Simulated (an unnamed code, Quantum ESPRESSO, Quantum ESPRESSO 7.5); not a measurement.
# Charging 1T-SiSe2, 1 layer

Aim: potential against charge for 1T-SiSe2, 1 layer facing a metal electrode, and the capacitance that follows.

Program: Quantum ESPRESSO 7.5. Level of theory: plane-wave DFT, LDA, GBRV ultrasoft pseudopotentials (geometry by the unnamed code with PAW datasets; geometry under PBE). Results are calculated unless marked as measured.

## Step 1: The starting structure

The cell holds 3 atoms: 2 Se and 1 Si. Cell: a = 3.510 Å, b = 3.510 Å, c = 17.808 Å, α = 90.0°, β = 90.0°, γ = 120.0°. It derives from SiSe2. Vacuum lies along c.

Structure file:

```cif
data_structure
_symmetry_space_group_name_H-M 'P 1'
_symmetry_Int_Tables_number 1
_cell_length_a 3.5100
_cell_length_b 3.5100
_cell_length_c 17.8080
_cell_angle_alpha 90.000
_cell_angle_beta 90.000
_cell_angle_gamma 120.000
_cell_volume 190.00
loop_
_atom_site_label
_atom_site_type_symbol
_atom_site_fract_x
_atom_site_fract_y
_atom_site_fract_z
_atom_site_occupancy
Se1 Se 0.66667 0.33333 0.44924 1
Si2 Si 0.00000 0.00000 0.50000 1
Se3 Se 0.33333 0.66667 0.55076 1
```

This sheet is a model structure: its symmetry is held, and its stability is not tested here.

## Step 2: Geometry from the unnamed code

A relaxation in the unnamed code fixes the structure of this slab for the runs on it.

The input, input.yaml:

```yaml
crystal:
  lattice:
    - [3.51, 0.0, 0.0]
    - [-1.755, 3.0397491673, 0.0]
    - [0.0, 0.0, 17.8080497781]
  atoms:
    - { symbol: Se, position: [0.6666666667, 0.3333333333, 0.4492350426] }
    - { symbol: Si, position: [0.0, 0.0, 0.5] }
    - { symbol: Se, position: [0.3333333333, 0.6666666667, 0.5507649574] }
kpoints:
  mp_grid: { grid: [12, 12, 1] }
hamiltonian:
  xc: pbe
scf:
  occupations: { method: fermi_dirac, width: 0.05 }
  convergence: { dr2_threshold: 1.0e-08 }
efield:
  axis: 3
  dipole_correction: true
  ramp_position: 0.97
  ramp_width: 0.04
relax:
  f_tol: 0.01
  cell: { fix: [c, alpha, beta] }
output:
  write_potential: true
  write_density: true
  volumetric_format: npy
```

Command:

```
> dft run input.yaml --threads 4 --pin off --max-ram 8192MiB --backend cpu --events-out ev --progress --plain --runs-dir out
```

Numbers of over 12 decimals in the logs are rounded to 6 here.

The program printed:

```text
Warning: relax.cell: scf.convergence.dr2_threshold = 1e-8 eV is looser than the 3e-10 eV advised for a relaxation that steers and ends on the stress (1e-10 eV for each atom of the cell: 3). What an SCF threshold leaves in a stress goes as its square root, and in the free energy as the threshold itself, and one threshold admits the most on a small cell: [figures from the program's tests cut] Set scf.convergence.dr2_threshold to 3e-10 eV or tighter. The threshold is an SCF's pass mark: one that does not reach it within its budget of iterations ends unconverged, or closes short of it on a stop that the run arms, and scf.convergence.dr2_threshold's page says what that costs each kind of run
Engine: dft, aarch64-unknown-linux-gnu
Pseudopotentials: kind: paw
Pseudopotential: Se, paw, valence charge 16, recommended cutoff 420 eV (normal), Se.paw
Pseudopotential: Si, paw, valence charge 4, recommended cutoff 420 eV (normal), Si.paw
Functional definition: PBE
  parameter kappa = 0.804
  parameter beta = 0.066725
  exchange = pbe_x(kappa = kappa, mu = beta*pi^2/3)
  correlation = pbe_c(beta = beta)
Crystal: 3 atoms, lattice volume = 190.003 Å³
Basis set: ecut = 420 eV, 3689 PW (Γ), exchange–correlation on 48×48×240 points (8 copies of the dense FFT grid, shifted against one another)
Bands: 22, of which v1, the nominal top of the filled ones, is band 18 counted from 1 (17 counted from 0)
Symmetry: 6 space group operations
k-points: 19 of 144 (time reversal used)
Non-local potential: Se, projectors of the file, l = 0: 2, l = 1: 2, l = 2: 3, l = 3: 1
Non-local potential: Si, projectors of the file, l = 0: 2, l = 1: 2, l = 2: 2
PAW form: soft (Blöchl's): semilocal exchange-correlation on the pseudo side does not see the compensation charge
PAW one-centre angular grid: Se, 590 points (default); XC on 64 Gauss nodes
PAW one-centre angular grid: Si, 110 points (default); XC on 64 Gauss nodes
Initial density: superposition of atomic densities (neutral atoms: chi_scale 0, normalization atom), corrected by the library's trained network
Initial wavefunctions: pseudopotential atomic-orbital guess
Functional: x = pbe(κ = 0.804, μ = 0.219515), c = pbe(β = 0.066725)
SCF iter   1: F=—  HF=-11571.200659 eV  |F-HF|=—  |Δ(HF+E_count)|=         —  Δρ=2.78e-3  dr2=1.37e-2  ethr=1.77e-3  p=-0.000 e·Å  D=-1.58e-4 V/Å  ΔV_dip=0.00 eV  dr2_dipole=8.84e-12  V_vac-E_F(+/−)=4.49/4.49 eV  ⟨swp⟩=8.3  Hψ=2488  notcnv=0
efield: sawtooth ramp at fractional position 0.9700 (set: `efield.ramp_position`, or a place that a band, a saddle search or an elastic batch's reference lends), width 0.0400; the density the first Hamiltonian is built on has a dipole p = -0.000 e·Å; the dipole correction subtracts the counter field D = -1.58e-4 V/Å, which shifts the + side's vacuum level by +0.00 eV against the − side's; the planar-averaged density in the ramp window peaks in size at 2.0e-5 e/Å³
preconditioner: auto → none  [insulator: Δε(μ)=1.001 eV  Ē_g=11.479 eV  σ=0.050 eV  W_gap=1.00  n_scr=16 (ndim 8)  ℏωp=10.8 eV  f_vac=0.692  D(μ)=0.00/eV (n_scr^D=0)  ε∞_Penn≈1.9]
SCF iter   2: F=—  HF=-11571.198030 eV  |F-HF|=—  |Δ(HF+E_count)|=   2.63e-3  Δρ=1.18e-3  dr2=1.83e-3  ethr=3.81e-5  p=-0.000 e·Å  D=-1.56e-4 V/Å  ΔV_dip=0.00 eV  dr2_dipole=2.72e-7  V_vac-E_F(+/−)=4.46/4.46 eV  ⟨swp⟩=3.4  Hψ=918  notcnv=0
SCF iter   3: F=—  HF=-11571.199566 eV  |F-HF|=—  |Δ(HF+E_count)|=   1.54e-3  Δρ=4.22e-4  dr2=4.21e-4  ethr=5.09e-6  p=0.000 e·Å  D=3.35e-4 V/Å  ΔV_dip=-0.01 eV  dr2_dipole=2.54e-6  V_vac-E_F(+/−)=4.53/4.54 eV  ⟨swp⟩=3.7  Hψ=867  notcnv=0
SCF iter   4: F=—  HF=-11571.199704 eV  |F-HF|=—  |Δ(HF+E_count)|=   1.38e-4  Δρ=1.30e-4  dr2=9.36e-5  ethr=1.17e-6  p=-0.001 e·Å  D=-8.16e-4 V/Å  ΔV_dip=0.01 eV  dr2_dipole=1.54e-5  V_vac-E_F(+/−)=4.53/4.51 eV  ⟨swp⟩=2.3  Hψ=592  notcnv=0
SCF iter   5: F=—  HF=-11571.199734 eV  |F-HF|=—  |Δ(HF+E_count)|=   2.96e-5  Δρ=9.06e-5  dr2=1.07e-4  ethr=2.60e-7  p=0.001 e·Å  D=1.12e-3 V/Å  ΔV_dip=-0.02 eV  dr2_dipole=2.74e-5  V_vac-E_F(+/−)=4.52/4.54 eV  ⟨swp⟩=3.2  Hψ=642  notcnv=0
SCF iter   6: F=—  HF=-11571.199720 eV  |F-HF|=—  |Δ(HF+E_count)|=   1.36e-5  Δρ=3.23e-5  dr2=5.93e-6  ethr=2.60e-7  p=-0.000 e·Å  D=-1.98e-4 V/Å  ΔV_dip=0.00 eV  dr2_dipole=9.95e-7  V_vac-E_F(+/−)=4.53/4.53 eV  ⟨swp⟩=2.0  Hψ=483  notcnv=0
SCF iter   7: F=—  HF=-11571.199732 eV  |F-HF|=—  |Δ(HF+E_count)|=   1.16e-5  Δρ=9.00e-6  dr2=2.69e-7  ethr=1.65e-8  p=-0.000 e·Å  D=-1.62e-5 V/Å  ΔV_dip=0.00 eV  dr2_dipole=1.86e-8  V_vac-E_F(+/−)=4.53/4.53 eV  ⟨swp⟩=2.2  Hψ=532  notcnv=0
SCF iter   8: F=—  HF=-11571.199732 eV  |F-HF|=—  |Δ(HF+E_count)|=   6.22e-8  Δρ=5.09e-6  dr2=7.79e-8  ethr=7.48e-10  p=0.000 e·Å  D=8.74e-6 V/Å  ΔV_dip=-0.00 eV  dr2_dipole=5.32e-10  V_vac-E_F(+/−)=4.53/4.53 eV  ⟨swp⟩=3.0  Hψ=860  notcnv=0
SCF iter   9: F=—  HF=-11571.199732 eV  |F-HF|=—  |Δ(HF+E_count)|=   7.20e-8  Δρ=2.25e-6  dr2=1.62e-8  ethr=2.16e-10  p=0.000 e·Å  D=1.22e-5 V/Å  ΔV_dip=-0.00 eV  dr2_dipole=1.05e-10  V_vac-E_F(+/−)=4.53/4.53 eV  ⟨swp⟩=2.0  Hψ=760  notcnv=0
SCF iter  10: F=-11571.199731 eV  HF=-11571.199731 eV  |F-HF|=7.06e-10  |Δ(HF+E_count)|=   1.73e-8  Δρ=3.89e-7  dr2=4.57e-10  ethr=2.78e-11  p=0.000 e·Å  D=1.38e-5 V/Å  ΔV_dip=-0.00 eV  dr2_dipole=3.01e-13  V_vac-E_F(+/−)=4.53/4.53 eV  ⟨swp⟩=10.2  Hψ=2957  notcnv=0
SCF 1 converged in 10 iterations: F = -11571.199731 eV  dr2 = 4.57e-10
  greatest PAW one-centre occupation: 1.000 electrons in one spin orbital (limit 2), on the Se atom at site 2 (counted from 0), in its partial waves of l = 2
relax step   1: F+E_penalty+E_count = -11571.19973149 eV  Δ(F+E_penalty+E_count) = +0.000e0 eV  max|allowed force component| = 6.942e0 eV/Å  Δτ_max = 0.0000 Å  P = +12.917 GPa  Ω = 190.003 Å³  fix = [c, alpha, beta]  reactions: c +10.584 GPa  (10 SCF iters, accepted)
Crystal: 3 atoms, lattice volume = 194.822 Å³
Basis set: ecut = 420 eV, 3761 PW (Γ), exchange–correlation on 48×48×240 points (8 copies of the dense FFT grid, shifted against one another)
Initial density: handed on by an earlier stage of this run
Initial wavefunctions: those handed on with the density
iter 1 solved again at ethr=7.50e-4 eV; its pass at ethr=3.10e-3 eV (dr2=2.70e-1 eV) is discarded
SCF iter   1: F=—  HF=-11573.669448 eV  |F-HF|=—  |Δ(HF+E_count)|=         —  Δρ=8.23e-3  dr2=2.65e-1  ethr=7.50e-4  p=-0.000 e·Å  D=-1.32e-5 V/Å  ΔV_dip=0.00 eV  dr2_dipole=1.04e-9  V_vac-E_F(+/−)=4.90/4.90 eV  ⟨swp⟩=1.6  Hψ=2807  notcnv=0
[...]
SCF iter   8: F=—  HF=-11574.717452 eV  |F-HF|=—  |Δ(HF+E_count)|=   1.09e-7  Δρ=4.48e-6  dr2=2.00e-8  ethr=2.17e-9  p=-0.000 e·Å  D=-1.63e-5 V/Å  ΔV_dip=0.00 eV  dr2_dipole=2.29e-9  V_vac-E_F(+/−)=5.69/5.69 eV  ⟨swp⟩=2.6  Hψ=542  notcnv=0
SCF iter   9: F=-11574.717452 eV  HF=-11574.717452 eV  |F-HF|=2.10e-9  |Δ(HF+E_count)|=   1.10e-9  Δρ=9.44e-7  dr2=2.45e-9  ethr=2.78e-11  p=-0.000 e·Å  D=-9.06e-6 V/Å  ΔV_dip=0.00 eV  dr2_dipole=5.71e-10  V_vac-E_F(+/−)=5.69/5.69 eV  ⟨swp⟩=9.9  Hψ=2628  notcnv=0
SCF 3 converged in 9 iterations: F = -11574.717452 eV  dr2 = 2.45e-9
relax step   3: F+E_penalty+E_count = -11574.71745200 eV  Δ(F+E_penalty+E_count) = -1.118e0 eV  max|allowed force component| = 1.768e0 eV/Å  Δτ_max = 0.1945 Å  P = +1.940 GPa  Ω = 193.548 Å³  energy of the carried Pulay correction = -1.439e-4 eV  fix = [c, alpha, beta]  reactions: c +3.788 GPa  (9 SCF iters, accepted)
[...]
relax step   4: F+E_penalty+E_count = -11574.91975040 eV  Δ(F+E_penalty+E_count) = -2.023e-1 eV  max|allowed force component| = 5.431e-1 eV/Å  Δτ_max = 0.1956 Å  P = +0.117 GPa  Ω = 183.461 Å³  energy of the carried Pulay correction = +2.727e-4 eV  fix = [c, alpha, beta]  reactions: c -1.410 GPa  (8 SCF iters, accepted)
[...]
relax step   5: F+E_penalty+E_count = -11574.96299860 eV  Δ(F+E_penalty+E_count) = -4.325e-2 eV  max|allowed force component| = 1.083e-1 eV/Å  Δτ_max = 0.0590 Å  P = +0.223 GPa  Ω = 188.983 Å³  energy of the carried Pulay correction = +4.191e-5 eV  fix = [c, alpha, beta]  reactions: c +0.265 GPa  (9 SCF iters, accepted)
[...]
relax step   6: F+E_penalty+E_count = -11574.96409152 eV  Δ(F+E_penalty+E_count) = -1.093e-3 eV  max|allowed force component| = 1.568e-2 eV/Å  Δτ_max = 0.0073 Å  P = -0.054 GPa  Ω = 190.081 Å³  energy of the carried Pulay correction = -3.187e-6 eV  fix = [c, alpha, beta]  reactions: c -0.036 GPa  (8 SCF iters, accepted)
[...]
relax step   7: F+E_penalty+E_count = -11574.96417498 eV  Δ(F+E_penalty+E_count) = -8.346e-5 eV  max|allowed force component| = 8.639e-4 eV/Å  Δτ_max = 0.0007 Å  P = +0.000 GPa  Ω = 189.781 Å³  energy of the carried Pulay correction = +9.101e-6 eV  fix = [c, alpha, beta]  reactions: c +0.004 GPa  (6 SCF iters, accepted)
Initial wavefunctions: pseudopotential atomic-orbital guess (no wavefunctions were taken with the density)
iter 1 solved again at ethr=4.00e-7 eV; its pass at ethr=3.10e-3 eV (dr2=1.44e-4 eV) is discarded
SCF iter   1: F=—  HF=-11574.964141 eV  |F-HF|=—  |Δ(HF+E_count)|=         —  Δρ=1.14e-6  dr2=2.55e-9  ethr=4.00e-7  p=0.000 e·Å  D=1.99e-6 V/Å  ΔV_dip=-0.00 eV  dr2_dipole=2.09e-10  V_vac-E_F(+/−)=5.40/5.40 eV  ⟨swp⟩=4.3  Hψ=3537  notcnv=0
efield: sawtooth ramp at fractional position 0.9700 (set: `efield.ramp_position`, or a place that a band, a saddle search or an elastic batch's reference lends), width 0.0400; the density the first Hamiltonian is built on has a dipole p = 0.000 e·Å; the dipole correction subtracts the counter field D = 1.99e-6 V/Å, which shifts the + side's vacuum level by -0.00 eV against the − side's; the planar-averaged density in the ramp window peaks in size at 4.8e-6 e/Å³
eigensolver tolerance schedule: the retry pair's looser diagonalisation over-reported the residual by 56413.75 of it (diagonalisation noise at an unbounded share of the residual, at the tolerance the schedule requests for it); recorded, not acted on — ethr = c·dr2/N_el stays at c = 1.0e-1
preconditioner: auto → none  [insulator: Δε(μ)=0.492 eV  Ē_g=9.989 eV  σ=0.050 eV  W_gap=0.98  n_scr=10 (ndim 8)  ℏωp=10.8 eV  f_vac=0.641  D(μ)=0.02/eV (n_scr^D=0)  ε∞_Penn≈2.2]
SCF iter   2: F=—  HF=-11574.964169 eV  |F-HF|=—  |Δ(HF+E_count)|=   2.75e-5  Δρ=1.01e-6  dr2=1.04e-8  ethr=7.08e-12  p=0.000 e·Å  D=1.20e-5 V/Å  ΔV_dip=-0.00 eV  dr2_dipole=2.53e-9  V_vac-E_F(+/−)=5.40/5.40 eV  ⟨swp⟩=14.6  Hψ=3575  notcnv=0
SCF iter   3: F=-11574.964169 eV  HF=-11574.964169 eV  |F-HF|=4.34e-9  |Δ(HF+E_count)|=   1.01e-9  Δρ=6.63e-7  dr2=3.82e-9  ethr=7.08e-12  p=-0.000 e·Å  D=-1.21e-6 V/Å  ΔV_dip=0.00 eV  dr2_dipole=1.18e-9  V_vac-E_F(+/−)=5.40/5.40 eV  ⟨swp⟩=7.0  Hψ=2410  notcnv=0
SCF 8 converged in 3 iterations: F = -11574.964169 eV  dr2 = 3.82e-9
relax step   8: F+E_penalty+E_count = -11574.96416890 eV  Δ(F+E_penalty+E_count) = +6.085e-6 eV  max|allowed force component| = 8.589e-4 eV/Å  Δτ_max = 0.0000 Å  P = -0.002 GPa  Ω = 189.781 Å³  fix = [c, alpha, beta]  reactions: c +0.002 GPa  stress off target by 4.53e-3 GPa on what of the cell is left free  SCF on the basis re-selected at this cell (its energy is not comparable with the rows above)  (3 SCF iters)
basis re-selected at this cell: Δ(F+E_penalty+E_count) = +6.085e-6 eV, ΔP = -0.002 GPa vs the last step (what re-selecting the basis moved, of the pressure what is left beyond the Pulay correction that the steps carried, after the strain that the cell walked since its last selection, with what the two solves' SCF thresholds leave and, on support functions, any second-order correction that the steps lacked; it is no m [...]
SCF converged after 3 iterations
Free energy (F): -11574.964169 eV
Harris-Foulkes:  -11574.964169 eV  (|F-HF|=4.34e-9)
Internal energy: -11574.963843 eV  (E = F + TS)
E sigma→0 (E₀):  -11574.964006 eV
Entropy (-TS):   -0.000326 eV (-0.109 meV/atom)
Fermi energy:    -0.757557 eV
Dipole field:    D = 0.000046 V/Å  (p = 0.000048 e·Å, saw-weighted, corrected)
Work function:   Φ+ = 5.3955 eV   Φ− = 5.3963 eV
Levels:          The Fermi level and band energies are counted from a zero that moves with the ramp; work functions are not
--- Per-component energies (eV) ---
  E_band       = -1067.015599
  E_kinetic    = 279.835025
  E_local      = -21821.934104  (includes V_loc(G=0)·N_el)
  E_nonlocal   = -1167.895478
  E_hartree    = 10725.729070
  E_xc         = -264.388141
  E_vxc        = -244.255324  (∫ρ·V_xc dr)
  E_paw        = -4334.911477  (= ΣΔE_a)
  E_vpaw       = 435.778150  (= ΣTr[D̂ρ^β])
  E_aug_tail   = -0.001199  (compensation charges beyond the density's cutoff)
  E_efield     = 0.000000  (sawtooth field / dipole correction)
  E_vefield    = -0.000296  (∫n·V_field dr)
  E_ewald      = 5008.602460
  E_smearing   = -0.000326  (= −TS)
  E_closure    = -0.000000  (closes the sum)
  Σ components = -11574.964169   (vs F -11574.964169, Δ=0.00e0)
--- Forces (eV/Å), atoms counted from 1 ---
  atom   1  Se     0.00000000    -0.00000000    -0.00086305
  atom   2  Si     0.00000000     0.00000000     0.00001542
  atom   3  Se     0.00000000     0.00000000     0.00083527
  max |Σ_I F_I| component: 1.24e-5 eV/Å
--- Stress (GPa, compression-positive) ---
       -0.004534       0.000000      -0.000000
       -0.000000      -0.004534       0.000000
       -0.000000       0.000000       0.002074
  P = ⅓ Tr σ = -0.0023 GPa (-0.023 kbar)
--- Band table (eV; the first three rows and the last of 19) ---
  k-point 0: bands = [... 14 lower, -1.5328, -1.5328, -1.3405, -1.3405, 1.2127, 2.4724, 3.3101, 3.3101]
  k-point 1: bands = [... 14 lower, -2.3839, -2.0096, -1.6808, -1.0745, 1.7471, 2.8455, 3.3229, 3.4799]
  k-point 2: bands = [... 14 lower, -2.6593, -2.6155, -2.2844, -1.0291, 1.6819, 3.0907, 3.9396, 4.2840]
  k-point 18: bands = [... 14 lower, -5.7373, -5.3108, -2.2342, -2.2342, 1.0165, 4.4879, 4.4880, 5.5265]
--- Relaxed structure (7 steps of the walk, 7 accepted, 1 SCFs on fresh bases) ---
  F+E_penalty+E_count = -11574.96416890 eV   max|allowed force component| = 8.589e-4 eV/Å   (the final SCF, on the basis selected at the relaxed cell)
  cell:  # Å, volume = 189.7813 Å³
    - [3.507949, -1.5181315617302052e-19, 0]
    - [-1.753974, 3.037973, 0]
    - [0, 0, 17.8080497781]
  atoms:
    - { symbol: Se, position: [0.666667, 0.333333, 0.419321] }
    - { symbol: Si, position: [0, 0, 0.500000] }
    - { symbol: Se, position: [0.333333, 0.666667, 0.580679] }
```

Elapsed: 16 s, on 4 threads of Arm Neoverse V1, shared host; peak memory 0.47 GiB; 60 s of CPU time.

The steps of the relaxation:

```csv
step,energy less that of the first step (eV),largest force component (eV/Å),pressure (GPa),volume (Å³)
1,0.0000,6.9424,12.92,190.00
2,-2.4000,4.0342,5.90,194.82
3,-3.5177,1.7681,1.94,193.55
4,-3.7200,0.5431,0.12,183.46
5,-3.7633,0.1083,0.22,188.98
6,-3.7644,0.0157,-0.05,190.08
7,-3.7644,0.0009,0.00,189.78
8*,-3.7644,0.0009,0.00,189.78
```

Relaxation steps marked * repeat the geometry before them on a plane-wave basis chosen anew for their cell, so energy and pressure can jump there.

| cell as run | before | after | change |
| --- | --- | --- | --- |
| a (Å) | 3.510 | 3.508 | -0.1 % |
| b (Å) | 3.510 | 3.508 | -0.1 % |

The atoms that moved most (Å, along periodic axes as changes of fractional coordinates times the final cell, across vacuum about the mean position):

| atom | dx | dy | dz | length |
| --- | --- | --- | --- | --- |
| Se1 | 0.000 | 0.000 | -0.533 | 0.533 |
| Se3 | 0.000 | 0.000 | 0.533 | 0.533 |

Final coordinates:

```cif
data_structure
_symmetry_space_group_name_H-M 'P 1'
_symmetry_Int_Tables_number 1
_cell_length_a 3.5079
_cell_length_b 3.5079
_cell_length_c 17.8080
_cell_angle_alpha 90.000
_cell_angle_beta 90.000
_cell_angle_gamma 120.000
_cell_volume 189.78
loop_
_atom_site_label
_atom_site_type_symbol
_atom_site_fract_x
_atom_site_fract_y
_atom_site_fract_z
_atom_site_occupancy
Se1 Se 0.66667 0.33333 0.41932 1
Si2 Si 0.00000 0.00000 0.50000 1
Se3 Se 0.33333 0.66667 0.58068 1
```

Numbers from this step:

```
free energy                                                      : -11574.9642 eV
energy at zero smearing                                          : -11574.9640 eV
Fermi energy                                                     : -0.7576 eV
gap by band count                                                : 0.4924 eV
symmetry operations                                              : 6
dipole along the normal                                          : 4.84e-5 e·Å
vacuum level at the upper face over a Fermi level inside the gap : 5.396 eV
vacuum level at the lower face over a Fermi level inside the gap : 5.396 eV
```

(Part 1 of 5 ends here.)

[Logs are printed without paths, hosts, clocks, repeated set-up lines and the standing remarks that a program may print on its own settings, such as how far it seeks lower states.]

[Hosts, paths, dates, database ids (printed as entryN), source tags and the programs' standing remarks are cut or masked in the printed files.]

[Maps of the electrostatic potential energy from the unnamed code leave out the sawtooth potential of an applied field or a dipole correction, so their vacuum need not be flat; planar profiles and work functions include it.]
